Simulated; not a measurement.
```
! title: PPt3, from a guessed structure to a relaxed one
! method: DFT, PBE, plane-wave PAW, files of the set soft_1, scalar-relativistic, no spin, cell and ions relaxed at zero pressure; PAW set soft_1 (and 1 further level or step)
! program: unnamed code
! settings of one run: cutoff 420 eV, 7×7×7 k-mesh, Fermi-Dirac occupations, smearing width 0.05 eV, PAW set soft 1
! cost: 2 runs, 4.8 s in all on 4 threads of Intel Xeon Platinum 8488C (Sapphire Rapids), shared host (the runs of this entry)
! notes: Bands cross the Fermi level, so it is a metal or semimetal at this level. The electron count is odd, which forces that without spin polarisation or a larger cell. Spin-orbit coupling is left out, which can matter for elements this heavy. The runs have no spin, and magnetism wasn’t tested.
! space group, relaxed: Pm-3m
! conventional cell: a = 3.949, b = 3.949, c = 3.949 Å; α = 90.0°, β = 90.0°, γ = 90.0°
! volume per atom: 15.40 Å³ (guess 15.01)
CELL_PARAMETERS angstrom
3.94928 0.00000 0.00000
0.00000 3.94928 0.00000
0.00000 0.00000 3.94928
ATOMIC_POSITIONS crystal
Pt 0.50000 0.50000 0.00000
Pt 0.50000 0.00000 0.50000
Pt 0.00000 0.50000 0.50000
P 0.00000 0.00000 0.00000
```

[Logs are printed without paths, hosts, clocks, repeated set-up lines and the standing remarks that a program may print on its own settings, such as how far it seeks lower states.]

[Hosts, paths, dates, database ids (printed as entryN), source tags and the programs' standing remarks are cut or masked in the printed files.]
